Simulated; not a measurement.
# LaAs (model cell, started as CsCl type): phonon inputs changed

Which inputs matter for the phonons of LaAs (model cell, started as CsCl type), and which break the run?

Program: an electronic-structure code. Level of theory: DFT PBEsol, scalar-relativistic, plane waves, PAW. Results are calculated unless marked as measured.

The structure was built from a prototype and need not be the compound's stable phase.

## Step 1: The structure

Symmetry: Pm-3m, No. 221, cubic system. The conventional cell has a = 3.686 Å, b = 3.686 Å, c = 3.686 Å, α = 90.00°, β = 90.00°, γ = 90.00°. La has 8 As at 3.19 Å nearest. Nearest to As lie 8 La at 3.19 Å. Farther neighbours are not listed.

As a file:

```cif
data_structure
_symmetry_space_group_name_H-M 'Pm-3m'
_symmetry_Int_Tables_number 221
_cell_length_a 3.6857
_cell_length_b 3.6857
_cell_length_c 3.6857
_cell_angle_alpha 90.000
_cell_angle_beta 90.000
_cell_angle_gamma 90.000
_cell_volume 50.07
loop_
_atom_site_label
_atom_site_type_symbol
_atom_site_symmetry_multiplicity
_atom_site_Wyckoff_symbol
_atom_site_fract_x
_atom_site_fract_y
_atom_site_fract_z
_atom_site_occupancy
La1 La 1 a 0.00000 0.00000 0.00000 1
As1 As 1 b 0.50000 0.50000 0.50000 1
```

## Step 2: Zone-centre response

The cell comes from relaxations at this level that are not shown. The zone centre comes first: it holds the modes that light can see, as far as symmetry allows. No field response is asked, since the mesh shows no gap.

File input.yaml:

```yaml
crystal:
  lattice:
    - [3.6857417172, 0.0, 0.0]
    - [0.0, 3.6857417172, 0.0]
    - [0.0, 0.0, 3.6857417172]
  atoms:
    - { symbol: La, position: [0.0, 0.0, 0.0] }
    - { symbol: As, position: [0.5, 0.5, 0.5] }
kpoints:
  mp_grid: { grid: [12, 12, 12] }
hamiltonian:
  xc: pbesol
scf:
  occupations: { method: methfessel_paxton, width: 0.15 }
output:
  eigenvalues: true
phonons:
  method: dfpt
```

Command:

```
> dft run input.yaml --threads 4 --pin off --max-ram 7168MiB --backend cpu --events-out ev --progress --plain --runs-dir out
```

Numbers of over 12 decimals in the logs are rounded to 6 here.

Output:

```text
Engine: dft, aarch64-unknown-linux-gnu
Pseudopotentials: kind: paw
Pseudopotential: La, paw, valence charge 11, recommended cutoff 420 eV (normal), La.paw
Pseudopotential: As, paw, valence charge 15, recommended cutoff 420 eV (normal), As.paw
Functional definition: PBEsol
  exchange = pbesol_x
  correlation = pbesol_c
Crystal: 2 atoms, lattice volume = 50.070 Å³
Basis set: ecut = 420 eV, 949 PW (Γ), exchange–correlation on 50×50×50 points (8 copies of the dense FFT grid, shifted against one another)
Bands: 17, of which v1, the nominal top of the filled ones, is band 13 counted from 1 (12 counted from 0)
Symmetry: 48 space group operations
k-points: 196 of 1728 (irreducible under 8 space group operations, time reversal used)
Non-local potential: La, projectors of the file, l = 0: 3, l = 1: 2, l = 2: 2, l = 3: 3
Non-local potential: As, projectors of the file, l = 0: 2, l = 1: 2, l = 2: 3, l = 3: 1
PAW form: soft (Blöchl's): semilocal exchange-correlation on the pseudo side does not see the compensation charge
PAW frozen core: La, regenerated for the run's functional, and the local potential with it (the file was generated under x = pbe(κ = 0.804, μ = 0.219515), c = pbe(β = 0.066725))
PAW frozen core: As, regenerated for the run's functional, and the local potential with it (the file was generated under x = pbe(κ = 0.804, μ = 0.219515), c = pbe(β = 0.066725))
PAW one-centre angular grid: La, 590 points (default); XC on 64 Gauss nodes
PAW one-centre angular grid: As, 590 points (default); XC on 64 Gauss nodes
Initial density: superposition of atomic densities (neutral atoms: chi_scale 0, normalization atom), corrected by the library's trained network
Initial wavefunctions: pseudopotential atomic-orbital guess
Functional: x = pbesol(κ = 0.804, μ = 0.123457), c = pbesol(β = 0.046)
SCF iter   1: F=—  HF=-10976.752202 eV  |F-HF|=—  |Δ(HF+E_count)|=         —  Δρ=6.34e-3  dr2=2.94e-2  ethr=1.77e-3  ⟨swp⟩=4.0  Hψ=13036  notcnv=0
preconditioner: auto → Kerker (q_TF=auto, 2.446 Å⁻¹)  [metal: Δε(μ)=0.045 eV  Ē_g=10.908 eV  σ=0.150 eV  W_gap=0.25  n_scr=18 (ndim 8)  ℏωp=19.6 eV  f_vac=0.000  D(μ)=0.83/eV (n_scr^D=6)]
SCF iter   2: F=—  HF=-10976.747046 eV  |F-HF|=—  |Δ(HF+E_count)|=   5.16e-3  S|Δr|=    0.00e0  Δρ=3.67e-3  dr2=9.01e-3  ethr=1.13e-4  ⟨swp⟩=1.0  Hψ=4900  notcnv=0
SCF iter   3: F=—  HF=-10976.745320 eV  |F-HF|=—  |Δ(HF+E_count)|=   1.73e-3  S|Δr|=    0.00e0  Δρ=7.62e-4  dr2=3.39e-4  ethr=3.47e-5  ⟨swp⟩=2.0  Hψ=6603  notcnv=0
SCF iter   4: F=—  HF=-10976.745126 eV  |F-HF|=—  |Δ(HF+E_count)|=   1.94e-4  S|Δr|=    0.00e0  Δρ=4.57e-4  dr2=7.59e-5  ethr=1.30e-6  ⟨swp⟩=2.0  Hψ=5880  notcnv=0
SCF iter   5: F=—  HF=-10976.745145 eV  |F-HF|=—  |Δ(HF+E_count)|=   1.90e-5  S|Δr|=    0.00e0  Δρ=9.20e-5  dr2=3.30e-6  ethr=2.92e-7  ⟨swp⟩=2.1  Hψ=5850  notcnv=0
SCF iter   6: F=—  HF=-10976.745144 eV  |F-HF|=—  |Δ(HF+E_count)|=   4.76e-7  S|Δr|=    0.00e0  Δρ=2.49e-5  dr2=1.81e-7  ethr=1.27e-8  ⟨swp⟩=2.0  Hψ=5776  notcnv=0
SCF iter   7: F=—  HF=-10976.745144 eV  |F-HF|=—  |Δ(HF+E_count)|=   2.60e-7  S|Δr|=    0.00e0  Δρ=2.49e-6  dr2=1.96e-9  ethr=6.98e-10  ⟨swp⟩=2.4  Hψ=5337  notcnv=0
SCF iter   8: F=—  HF=-10976.745144 eV  |F-HF|=—  |Δ(HF+E_count)|=  8.28e-10  S|Δr|=    0.00e0  Δρ=4.39e-7  dr2=8.79e-11  ethr=7.55e-12  ⟨swp⟩=2.0  Hψ=4118  notcnv=0
SCF iter   9: F=-10976.745144 eV  HF=-10976.745144 eV  |F-HF|=5.46e-12  |Δ(HF+E_count)|=  9.09e-12  S|Δr|=    0.00e0  Δρ=9.78e-8  dr2=2.41e-12  ethr=1.00e-12  ⟨swp⟩=6.0  Hψ=15737  notcnv=0
SCF 1 converged in 9 iterations: F = -10976.745144 eV  dr2 = 2.41e-12
  greatest PAW one-centre occupation: 0.999 electrons in one spin orbital (limit 2), on the As atom at site 1 (counted from 0), in its partial waves of l = 2
DFPT response loops at Γ: preconditioner auto → Kerker (q_TF=auto, 2.446 Å⁻¹) (partly filled bands, converged f_vac=0.000); β = 1.00, the filter's whole step (`scf.mixing.beta` (0.50) is not read by the response loops under this deck's `scf.mixing.preconditioner`; to damp them name `kerker` or `kerker_dos`, under which they read `scf.mixing.beta`, and type it under 1.00, their step now; both keys bind the ground state too); Broyden in place of MSR1
SCF converged after 9 iterations
Stability not checked: this state was not tested for a lower state beside it, because cold or Methfessel-Paxton smearing, or corrected tetrahedra, fill the levels in a way that the test cannot read (fill_not_monotonic; see scf.lower_state_search)
Free energy (F): -10976.745144 eV
Harris-Foulkes:  -10976.745144 eV  (|F-HF|=5.46e-12)
Internal energy: -10976.745759 eV  (E = F + TS)
E sigma→0 (E₀):  -10976.745298 eV
Entropy (-TS):   0.000615 eV (0.308 meV/atom)
Fermi energy:    12.564583 eV
Step filling:    the computed levels leave a gap of 0.0000 eV = 0.0 smearing widths at the electron count; against every level under it full and every level over it empty, smearing changes F+E_penalty+E_count by -0.580 meV and its σ→0 estimate by -0.733 meV
--- Per-component energies (eV) ---
  E_band       = -209.801385
  E_kinetic    = 297.164094
  E_local      = -1985.300635  (includes V_loc(G=0)·N_el)
  E_nonlocal   = -569.719669
  E_hartree    = 1055.798173
  E_xc         = -218.145899
  E_vxc        = -228.003234  (∫ρ·V_xc dr)
  E_paw        = -7123.037713  (= ΣΔE_a)
  E_vpaw       = 164.461734  (= ΣTr[D̂ρ^β])
  E_aug_tail   = 0.000007  (compensation charges beyond the density's cutoff)
  E_ewald      = -2434.640055
  E_core_change = 1.135938  (= ΣΔE_core)
  E_smearing   = 0.000615  (= −TS)
  E_closure    = -0.000000  (closes the sum)
  Σ components = -10976.745144   (vs F -10976.745144, Δ=0.00e0)
--- Band table (eV; the first three rows and the last of 196) ---
  k-point 0: bands = [... 9 lower, 1.7949, 11.7315, 11.7315, 12.8529, 12.8529, 12.8529, 14.7764, 14.7764]
  k-point 1: bands = [... 9 lower, 1.8968, 11.5574, 11.7775, 12.7756, 12.7756, 12.8426, 14.7553, 14.7754]
  k-point 2: bands = [... 9 lower, 2.1711, 10.8877, 11.9109, 12.5617, 12.5617, 13.1861, 14.6903, 14.7742]
  k-point 195: bands = [... 9 lower, 3.7399, 8.5808, 8.5808, 8.5808, 14.8044, 14.8044, 14.8044, 15.1147]
--- Phonons (Γ-DFPT): 2 representative perturbations + reference, on 196 of 1728 k-points (Σ response iterations 6) ---
  k mesh reduced under 8 symmetry operations, with k and −k counted as one. Each operation leaves every solved perturbation unchanged. A smaller set is not used because it would not reduce the number of displacements times k-points to solve
  ASR residual: 1.206e-4 → 0.000e0 eV/Å²; symmetrization residual: 3.000e-6 eV/Å²
  ASR residual per site (eV/Å²): 1.06e-4 1.21e-4
  Γ frequencies (cm⁻¹): 0.00 0.00 0.00 87.64 87.64 87.64
  non-analytic LO–TO correction: not included (Born effective charges unavailable; polar crystals: no LO–TO splitting at Γ)
```

Elapsed: 16 s, on 4 threads of Arm Neoverse V2, shared host; peak memory 0.86 GiB.

This step gave:

```
volume per atom                                         : 25.03 Å³
gap on the k-mesh                                       : 0 eV
sum-rule residual before enforcement                    : 1.21e-4 eV/Å²
point group                                             : m-3m
highest optical mode at the zone centre (no LO-TO term) : 87.64 cm⁻¹
lowest optical zone-centre mode                         : 87.64 cm⁻¹
```

Patterns of degenerate modes are one choice out of their space. The modes at Γ (shares of kinetic energy by element, %):

| mode | frequency (cm⁻¹) | symmetry | La % | As % |
| --- | --- | --- | --- | --- |
| 1 | 0.0 | acoustic | 65 | 35 |
| 2 | 0.0 | acoustic | 65 | 35 |
| 3 | 0.0 | acoustic | 65 | 35 |
| 4 | 87.6 | T1u | 35 | 65 |
| 5 | 87.6 | T1u | 35 | 65 |
| 6 | 87.6 | T1u | 35 | 65 |

Displacements in mode 6 (87.6 cm⁻¹), the largest set to 1:
```
La1  0.00  0.00 -0.54
As2  0.00  0.00  1.00
```

Before it was imposed, the acoustic sum rule was missed by 1.2e-4 eV/Å². Small misses are needed for a sound result but don't prove that mesh and cutoff are converged. The lowest optical mode is real, 87.6 cm⁻¹.

## Step 3: Phonons on a q mesh

Stability and thermal properties need the whole zone. Linear response on a 4×4×4 q mesh gives force constants as far as a supercell of that size would.

Edit input.yaml of step 2 so:

```diff
@@ -18 +18,8 @@
   method: dfpt
+  qmesh: [4, 4, 4]
+  temperatures: { t_max: 1000, t_step: 50 }
+  qpath:
+    path:
+      - [[0.0, 0.0, 0.0], [0.0, 0.5, 0.0], [0.5, 0.5, 0.0], [0.0, 0.0, 0.0], [0.5, 0.5, 0.5], [0.0, 0.5, 0.0]]
+      - [[0.5, 0.5, 0.5], [0.5, 0.5, 0.0]]
+    npoints: 10
```

Output:

```text
[...]
Crystal: 2 atoms, lattice volume = 50.070 Å³
Basis set: ecut = 420 eV, 949 PW (Γ), exchange–correlation on 50×50×50 points (8 copies of the dense FFT grid, shifted against one another)
Bands: 17, of which v1, the nominal top of the filled ones, is band 13 counted from 1 (12 counted from 0)
Symmetry: 48 space group operations
k-points: 84 of 1728
[...]
SCF iter   1: F=—  HF=-10976.752201 eV  |F-HF|=—  |Δ(HF+E_count)|=         —  Δρ=6.35e-3  dr2=2.94e-2  ethr=1.77e-3  ⟨swp⟩=4.0  Hψ=5591  notcnv=0
[...]
SCF iter  10: F=-10976.745144 eV  HF=-10976.745144 eV  |F-HF|=1.82e-12  |Δ(HF+E_count)|=    0.00e0  S|Δr|=    0.00e0  Δρ=2.50e-8  dr2=2.57e-13  ethr=1.00e-12  ⟨swp⟩=5.2  Hψ=5608  notcnv=0
SCF 1 converged in 10 iterations: F = -10976.745144 eV  dr2 = 2.57e-13
[...]
iter 1 solved again at ethr=3.30e-8 eV; its pass at ethr=3.10e-3 eV (dr2=8.59e-6 eV) is discarded
SCF iter   1: F=—  HF=-10976.745144 eV  |F-HF|=—  |Δ(HF+E_count)|=         —  Δρ=2.49e-7  dr2=2.30e-11  ethr=3.30e-8  ⟨swp⟩=3.1  Hψ=10355  notcnv=0
eigensolver tolerance schedule: the retry pair's looser diagonalisation over-reported the residual by 373656.80 of it (diagonalisation noise at an unbounded share of the residual, at the tolerance the schedule requests for it); recorded, not acted on — ethr = c·dr2/N_el stays at c = 1.0e-1
[...]
SCF iter   2: F=—  HF=-10976.745144 eV  |F-HF|=—  |Δ(HF+E_count)|=   1.90e-8  S|Δr|=    0.00e0  Δρ=1.67e-7  dr2=2.01e-11  ethr=1.00e-12  ⟨swp⟩=3.2  Hψ=3657  notcnv=0
[...]
SCF iter   4: F=-10976.745144 eV  HF=-10976.745144 eV  |F-HF|=3.64e-12  |Δ(HF+E_count)|=  9.09e-12  S|Δr|=    0.00e0  Δρ=5.54e-8  dr2=1.31e-12  ethr=1.00e-12  ⟨swp⟩=3.0  Hψ=3255  notcnv=0
SCF 2 converged in 4 iterations: F = -10976.745144 eV  dr2 = 1.31e-12
phonons: the bands overlap, so this run is a metal and interpolates without the dipole-dipole term. If the crystal is really an insulator or semiconductor, its LO-TO splitting is missing
NSCF: frozen V_eff on 84 k-points
WARN: eigensolver did not converge in 3 slots of this pass, the one above among them; of largest residual over every band (k=44): 1 band(s) unlocked (lowest unlocked band 16, counted from 0; max residual 2.07e-5 eV among the unlocked bands, 2.07e-5 eV over every band); of lowest unlocked band (k=44): band 16
[...]
DFPT response loops at q = (0, 0, 0) (fractional): preconditioner auto → Kerker (q_TF=auto, 2.446 Å⁻¹) (partly filled bands, converged f_vac=0.000); β = 1.00, the filter's whole step (`scf.mixing.beta` (0.50) is not read by the response loops under this deck's `scf.mixing.preconditioner`; to damp them name `kerker` or `kerker_dos`, under which they read `scf.mixing.beta`, and type it under 1.00, their step now; both keys bind the ground state too); Broyden in place of MSR1
[...]
SCF converged after 10 iterations
[...]
Free energy (F): -10976.745144 eV
[...]
Internal energy: -10976.745759 eV  (E = F + TS)
E sigma→0 (E₀):  -10976.745298 eV
Entropy (-TS):   0.000615 eV (0.308 meV/atom)
Fermi energy:    12.564583 eV
[...]
--- Band table (eV; the first three rows and the last of 84) ---
  k-point 0: bands = [... 9 lower, 1.7949, 11.7315, 11.7315, 12.8529, 12.8529, 12.8529, 14.7764, 14.7764]
  k-point 1: bands = [... 9 lower, 1.8968, 11.5574, 11.7775, 12.7756, 12.7756, 12.8426, 14.7553, 14.7754]
  k-point 2: bands = [... 9 lower, 2.1711, 10.8877, 11.9109, 12.5617, 12.5617, 13.1861, 14.6903, 14.7742]
  k-point 83: bands = [... 9 lower, 3.7399, 8.5808, 8.5808, 8.5808, 14.8044, 14.8044, 14.8044, 15.1147]
--- Phonons (Γ-DFPT): 2 representative perturbations + reference (Σ response iterations 6) ---
  ASR residual: 2.592e-5 → 0.000e0 eV/Å²; symmetrization residual: 1.319e-6 eV/Å²
  ASR residual per site (eV/Å²): 2.59e-5 8.17e-6
  Γ frequencies (cm⁻¹): 0.00 0.00 0.00 87.64 87.64 87.64
--- Phonons (arbitrary-q DFPT): 10 irreducible q on the 4×4×4 mesh ---
  q = [0.0000, 0.0000, 0.0000] (star 1, of the zone-centre solve; hermiticity 1.92e-6, symmetrization 6.17e-11): -0.00 0.00 0.00 87.64 87.64 87.64
  q = [0.0000, 0.0000, 0.2500] (star 6, 4 solved perturbations in 1848 linear systems a pass and spin channel, the states on 588 of 1728 k-point pairs; hermiticity 4.51e-7, symmetrization 3.97e-13): -46.60 -46.60 84.01 97.17 97.17 149.35
[...]
q = [0.0000, 0.2500, -0.5000] (star 12, 6 solved perturbations on 588 of 1728 k-point pairs; hermiticity 8.63e-7, symmetrization 1.22e-13): -67.49 66.49 87.53 102.05 137.80 159.36
[...]
sum rule: each row above includes the acoustic sum rule's correction from the zone centre's row sums; it moved no ω² by more than (0.23 cm⁻¹)²
  mesh force constants: q→R imaginary residual 2.43e-18; ASR residual 2.592e-5 → 0.000e0 eV/Å²; symmetrization residual 2.887e-15 eV/Å²
  interpolated dispersion: 62 rows × 6 modes
  density of states and harmonic sums: on the 20×20×20 q-mesh, interpolated from the force constants of a 4×4×4 supercell (no non-analytic term)
  largest difference from the sums on the solved wave vectors: F 1.13e-2 eV, S 2.20e-5 and C_V 1.07e-5 eV/K
  zero-point energy: 0.034329 eV/cell   skipped modes (ω ≤ 0): 253, of them read as no rigid motion or as one in doubt: 250 (8.734e-1 modes/cell left out, lowest -70.81 cm⁻¹)   left out of the sums: 1.46e-1 of the cell's modes: C_V's classical limit lies that fraction below 3 k_B per atom; for a crystal, a wire or a layer, F and S can be off by more, and a phonons.interpolated_qmesh denser along its periods is the remedy for the sampling
```

The job ended after 7.7 min (4 threads; peak memory 2.5 GiB).

Numbers from this step:

| Item | Value |
| --- | --- |
| sum-rule residual before enforcement | 2.59e-5 eV/Å² |
| lowest frequency on the path | -70.81 cm⁻¹ |
| highest frequency on the path or at a solved wavevector | 169.2 cm⁻¹ |
| lowest mode on the q mesh (acoustic modes at Γ apart) | -70.05 cm⁻¹ |

Frequencies (cm⁻¹) solved at each irreducible wavevector; negative means imaginary. Frequencies by wavevector, by row:

| q in reciprocal lattice units | star | mode 1 | mode 2 | mode 3 | mode 4 | mode 5 | mode 6 |
| --- | --- | --- | --- | --- | --- | --- | --- |
| 0 0 0 | 1 | 0 | 0 | 0 | 87.6 | 87.6 | 87.6 |
| 0 0 0.25 | 6 | -46.6 | -46.6 | 84 | 97.2 | 97.2 | 149.3 |
| 0 0 -0.5 | 3 | -63.4 | -63.4 | 103.8 | 103.8 | 119 | 169.2 |
| 0 0.25 0.25 | 12 | -64.8 | 65.9 | 77.3 | 94.7 | 137.4 | 147.4 |
| 0 0.25 -0.5 | 12 | -67.5 | 66.5 | 87.5 | 102 | 137.8 | 159.4 |
| 0 -0.5 -0.5 | 3 | -70 | 62.2 | 91.6 | 91.6 | 157.1 | 157.1 |
| 0.25 0.25 0.25 | 8 | 68.3 | 68.3 | 72.9 | 135.6 | 135.6 | 139.2 |
| 0.25 0.25 -0.5 | 12 | 59.8 | 68.9 | 93 | 130.6 | 131.4 | 154.3 |
| 0.25 -0.5 -0.5 | 6 | 65.5 | 93 | 93 | 113.7 | 146.9 | 146.9 |
| -0.5 -0.5 -0.5 | 1 | 102.5 | 102.5 | 102.5 | 142.1 | 142.1 | 142.1 |

Symmetry leaves 10 wavevectors to solve. The lowest mode among them, the acoustic zeros apart, lies at q = (0, -0.5, -0.5) and is imaginary, 70.0i cm⁻¹, so the energy falls along it.

## Step 4: Test: a key typed from memory

The change under test: a key typed from memory. Against the base run the input also has no q mesh and a cap on SCF iterations.

input.yaml, the sections that differ from step 3:

```yaml
scf:
  occupations: { method: methfessel_paxton, width: 0.15 }
  max_iter: 60
phonons:
  method: dfpt
  qgrid: [2, 2, 2]
# crystal, kpoints, hamiltonian, output: as in step 3
```

Output:

```text
Error: YAML parse error: error: line 20 column 3: unknown field `qgrid`, expected one of method, supercell, amplitude, qpath, qmesh, interpolated_qmesh, qpoints, eigenvectors, temperatures, dr2_threshold, exx_dynamical_matrix_threshold, symmetry_images, mixed_precision, dielectric, raman, dynamical_quadrupoles, non_analytic_term, field_mesh, carrier_screening, isolated, response_accuracy, lo_to_directions, rigid_moti [...]
  --> <input>:20:3
   |
18 | phonons:
19 |   method: dfpt
20 |   qgrid: [2, 2, 2]
   |   ^ unknown field `qgrid`, expected one of method, supercell, amplitude, qpath, qmesh, interpolated_qmesh, qpoints, eigenvectors, temperatures, dr2_threshold, exx_dynamical_matrix_threshold, symmetry_images, mixed_precision, dielectric, raman, dynamical_quadrupoles, non_analytic_term, field_mesh, carrier_screening, isolated, response_accuracy, lo_to_directions, rigid_motions, displaced_sites, displacement_patterns, masses, electron_phonon_deformation_potentials, third_order, lattice_thermal_conductivity, electrical_resistivity, superconductivity, electron_phonon_force_constants, electron_occupations, carrier_mobility, self_consistent, thermal_expansion, commensurate_couplings
```

It took 0.01 s on 4 threads; peak memory 0.13 GiB.

The input was rejected at the start.

The program's message: “Error: YAML parse error: error: line 20 column 3: unknown field `qgrid`, expected one of method, supercell, amplitude, qpath, qmesh, interpolated_qmesh, qpoints, eigenvectors, temperatures, dr2_thresh …”

A key was misspelt on purpose.

(Continued in part 2 of 2.)

[Logs are printed without paths, hosts, clocks, repeated set-up lines and the standing remarks that a program may print on its own settings, such as how far it seeks lower states.]

[Hosts, paths, dates, database ids (printed as entryN), source tags and the programs' standing remarks are cut or masked in the printed files.]
